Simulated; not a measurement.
# Simulated STM of Pd(332), part 2 of 2

What would an STM show on Pd(332) at several biases?

Plane-wave DFT, PBE, built-in PAW (the session's first sound run).

So far, work function, upper face (eV): step 2 (relaxation) 5.10; step 3 (band densities for the images) 5.11.

**4. Varying the input**

A run with a changed input: it repeats the earlier run that gave the images with kpoints.mp_grid.grid from [22, 6, 1] to [6, 2, 1]; its output block differs too.

input.yaml

```yaml
crystal:
  lattice:
    - [2.75064538, 0.0, 0.0]
    - [0.0, 12.90167043, 0.0]
    - [0.0, 0.0, 25.7081832595]
  atoms:
    - { symbol: Pd, position: [0.5, 0.54545455, 0.3306340209] }
    - { symbol: Pd, position: [0.0, 0.72727273, 0.3467641141] }
    - { symbol: Pd, position: [0.5, 0.90909091, 0.3628942074] }
    - { symbol: Pd, position: [0.0, 0.09090909, 0.3790243006] }
    - { symbol: Pd, position: [0.5, 0.27272727, 0.3951543939] }
    - { symbol: Pd, position: [0.0, 0.45454545, 0.4112844871] }
    - { symbol: Pd, position: [0.5, 0.63636364, 0.4274145804] }
    - { symbol: Pd, position: [0.0, 0.8192371673, 0.4458220706] }
    - { symbol: Pd, position: [0.5, 0.0023008527, 0.4621480009] }
    - { symbol: Pd, position: [0.0, 0.1853500196, 0.4783962146] }
    - { symbol: Pd, position: [0.5, 0.3686527906, 0.4940315112] }
    - { symbol: Pd, position: [0.0, 0.5490096705, 0.511856963] }
    - { symbol: Pd, position: [0.5, 0.7296201852, 0.5277842648] }
    - { symbol: Pd, position: [0.0, 0.9116319722, 0.5443956405] }
    - { symbol: Pd, position: [0.5, 0.0946379737, 0.5603775722] }
    - { symbol: Pd, position: [0.0, 0.2793348442, 0.5759172777] }
    - { symbol: Pd, position: [0.5, 0.4648133476, 0.5958921566] }
    - { symbol: Pd, position: [0.0, 0.6442163225, 0.6121626924] }
    - { symbol: Pd, position: [0.5, 0.8234856717, 0.6278603199] }
    - { symbol: Pd, position: [0.0, 0.0035202843, 0.643689375] }
    - { symbol: Pd, position: [0.5, 0.1831175696, 0.6589262249] }
    - { symbol: Pd, position: [0.0, 0.3639272293, 0.672668683] }
kpoints:
  mp_grid: { grid: [6, 2, 1] }
hamiltonian:
  xc: pbe
scf:
  occupations: { method: fermi_dirac, width: 0.05 }
  convergence: { dr2_threshold: 1.0e-09 }
  n_extra_bands: 41
efield:
  axis: 3
  dipole_correction: true
  ramp_position: 0.97
  ramp_width: 0.06
output:
  band_densities: [{ e_range: [-0.4, 0] }, { e_range: [0, 0.4] }]
  write_potential: true
  write_density: true
  volumetric_format: npy
```

Started as:

```console
> dft run input.yaml --threads 4 --pin off --max-ram 12288MiB --backend cpu --events-out ev --progress --plain --runs-dir out
```

Run time: 54 s. Hardware: 4 threads of Intel Xeon Platinum 8488C (Sapphire Rapids), shared host; peak memory 4.6 GiB.

```
                                    quantity   this run  earlier run  difference
              work function, upper face (eV)      5.147        5.115       0.033
               dipole along the normal (e·Å)  -0.003432    -0.003704      2.7e-4
              decay constant at -0.4 V (Å⁻¹)      1.233        1.254      -0.021
corrugation at -0.4 V, setpoint from 3 Å (Å)      1.392        1.442      -0.050
              decay constant at +0.4 V (Å⁻¹)      1.257        1.184       0.073
corrugation at +0.4 V, setpoint from 3 Å (Å)      1.283        1.535       -0.25
```

What moves beyond 0.01 in its unit (for the dipole 0.5 % and 5e-5 e·Å, for corrugations under 0.1 Å a tenth of their size): corrugation at +0.4 V, setpoint from 3 Å (-0.252 Å), decay constant at +0.4 V (+0.0731 Å⁻¹), dipole along the normal (+0.000271 e·Å), corrugation at -0.4 V, setpoint from 3 Å (-0.0497 Å) and work function, upper face (+0.0326 eV), among others.

The change shows in the results, which are not taken further.

**5. The same run with other settings: basis.ecutwfc = "600 eV"**

Another changed input: it repeats the earlier run that gave the images with basis.ecutwfc to 600 eV; its output block differs too.

input.yaml, as its differences from that of step 4:

```diff
@@ -29,3 +29,3 @@
 kpoints:
-  mp_grid: { grid: [6, 2, 1] }
+  mp_grid: { grid: [22, 6, 1] }
 hamiltonian:
@@ -46 +46,3 @@
   volumetric_format: npy
+basis:
+  ecutwfc: "600 eV"
```

Elapsed: 11 min, on 4 threads; peak memory 11 GiB.

This step gave:

- energy at zero smearing: -153396.2486 eV
- work function, upper face: 5.114 eV
- dipole along the normal: -0.003703 e·Å

Tip height over the top atom over a1 and a2. Constant current at the density 4.095e-05 e/Å^3, sample bias -0.4 V.

Values in Å, 12 rows by 16 columns, each cell a mean:
```
2.57 2.57 2.56 2.55 2.53 2.51 2.49 2.48 2.48 2.48 2.50 2.51 2.53 2.55 2.56 2.57
2.31 2.31 2.32 2.32 2.33 2.33 2.33 2.33 2.34 2.33 2.33 2.33 2.32 2.32 2.32 2.31
2.19 2.20 2.21 2.22 2.24 2.25 2.26 2.27 2.27 2.27 2.26 2.25 2.23 2.22 2.20 2.20
2.10 2.10 2.10 2.10 2.10 2.10 2.10 2.10 2.10 2.10 2.10 2.10 2.10 2.10 2.10 2.10
2.21 2.21 2.20 2.19 2.18 2.16 2.15 2.14 2.14 2.15 2.16 2.17 2.18 2.19 2.20 2.21
2.83 2.83 2.82 2.80 2.79 2.77 2.75 2.75 2.74 2.75 2.76 2.77 2.79 2.81 2.82 2.83
3.32 3.32 3.31 3.30 3.29 3.27 3.26 3.25 3.25 3.25 3.26 3.28 3.29 3.30 3.32 3.32
3.47 3.46 3.46 3.45 3.43 3.42 3.41 3.40 3.40 3.40 3.41 3.42 3.44 3.45 3.46 3.46
3.32 3.32 3.32 3.31 3.31 3.31 3.30 3.30 3.30 3.30 3.30 3.31 3.31 3.31 3.32 3.32
3.13 3.13 3.14 3.15 3.16 3.17 3.18 3.18 3.18 3.18 3.17 3.17 3.15 3.14 3.13 3.13
2.93 2.93 2.94 2.95 2.96 2.98 2.99 2.99 2.99 2.99 2.98 2.97 2.96 2.95 2.94 2.93
2.74 2.74 2.73 2.72 2.71 2.71 2.70 2.69 2.69 2.69 2.70 2.71 2.72 2.73 2.73 2.74
```
Columns: a1 from 0 to 0.958; rows upwards: a2 from 0 to 0.963.

Tip height over the top atom over a1 and a2. Constant current at the density 4.252e-05 e/Å^3, sample bias +0.4 V.

Ten even steps from '_' (1.96 Å) to '@' (3.48 Å):
```
================================================
------------------------------------------------
::::::::::::::::::::::::::::::::::::::::::::::::
................................................
................................................
________________________________________________
________________________________________________
________________________________________________
________________________________________________
________________________________________________
................................................
------------------------------------------------
++++++++++++++++++++++++++++++++++++++++++++++++
################################################
%%%%%%%%%%%%%%%%%%%%%%%%%%%%%%%%%%%%%%%%%%%%%%%%
@@@@@@@@@@@@@@@@@@@@@@@@@@@@@@@@@@@@@@@@@@@@@@@@
@@@@@@@@@@@@@@@@@@@@@@@@@@@@@@@@@@@@@@@@@@@@@@@@
@@@@@@@@@@@@@@@@@@@@@@@@@@@@@@@@@@@@@@@@@@@@@@@@
@@@@@@@@@@@@@@@@@@@@@@@@@@@@@@@@@@@@@@@@@@@@@@@@
@@@@@@@@@@@@@@@@@@%%%%%%%%%%%%%%@@@@@@@@@@@@@@@@
%%%%%%%%%%%%%%%%%%%%%%%%%%%%%%%%%%%%%%%%%%%%%%%%
##################%%%%%%%%%%%%%%################
################################################
************************************************
************************************************
++++++++++++++++++++++++++++++++++++++++++++++++
================================================
```
Columns: a1 from 0 to 0.958; rows upwards: a2 from 0 to 0.963.

```
                                    quantity   this run  earlier run  difference
              work function, upper face (eV)      5.114        5.115     -3.7e-4
               dipole along the normal (e·Å)  -0.003703    -0.003704      3.7e-7
              decay constant at -0.4 V (Å⁻¹)      1.254        1.254      2.4e-5
corrugation at -0.4 V, setpoint from 3 Å (Å)      1.442        1.442      1.2e-4
              decay constant at +0.4 V (Å⁻¹)      1.184        1.184      2.1e-5
corrugation at +0.4 V, setpoint from 3 Å (Å)      1.536        1.535      0.0012
```

Nothing in the table moves by 0.01 in its unit (for the dipole 0.5 % and 5e-5 e·Å).

**6. What came out**

- work function: 5.11 eV
- filled states, sample bias -0.05 V, setpoint the mean density at 3 Å: corrugation 1.8 Å, highest over Pd
- filled states, sample bias -0.05 V, setpoint the mean density at 5 Å: corrugation 1.6 Å, highest over Pd
- filled states, sample bias -0.4 V, setpoint the mean density at 3 Å: corrugation 1.4 Å, highest over Pd
- filled states, sample bias -0.4 V, setpoint the mean density at 5 Å: corrugation 1.2 Å, highest over Pd
- filled states, sample bias -1.2 V, setpoint the mean density at 3 Å: corrugation 1.4 Å, highest over Pd
- filled states, sample bias -1.2 V, setpoint the mean density at 5 Å: corrugation 1.1 Å, highest over Pd
- empty states, sample bias +0.05 V, setpoint the mean density at 3 Å: corrugation 1.8 Å, highest over Pd
- empty states, sample bias +0.05 V, setpoint the mean density at 5 Å: corrugation 1.6 Å, highest over Pd
- empty states, sample bias +0.4 V, setpoint the mean density at 3 Å: corrugation 1.5 Å, highest over Pd
- empty states, sample bias +0.4 V, setpoint the mean density at 5 Å: corrugation 1.3 Å, highest over Pd
- empty states, sample bias +1.2 V, setpoint the mean density at 3 Å: corrugation 1.4 Å, highest over Pd
- empty states, sample bias +1.2 V, setpoint the mean density at 5 Å: corrugation 1.1 Å, highest over Pd

In words: The bright spots lie over Pd in the filled states and over Pd in the empty states, with corrugations from 1.1 to 1.8 Å. Between 3 and 5 Å the density falls as exp(−2κz) with κ from 1.11 to 1.29 Å⁻¹, so the current drops by a factor of 9.3 to 13 per ångström. On this stepped face the corrugation is mostly the profile of the step. Windows of 0.1 eV or less hold few states of the mesh, so their images are sensitive to sampling. The Tersoff-Hamann model takes an s-wave tip and leaves out forces between tip and sample. The in-plane cell was held at the value typed in, not relaxed. Spin-orbit coupling is left out, which matters for the bands of elements this heavy.

[Logs are printed without paths, hosts, clocks, repeated set-up lines and the standing remarks that a program may print on its own settings, such as how far it seeks lower states.]

[Hosts, paths, dates, database ids (printed as entryN), source tags and the programs' standing remarks are cut or masked in the printed files.]
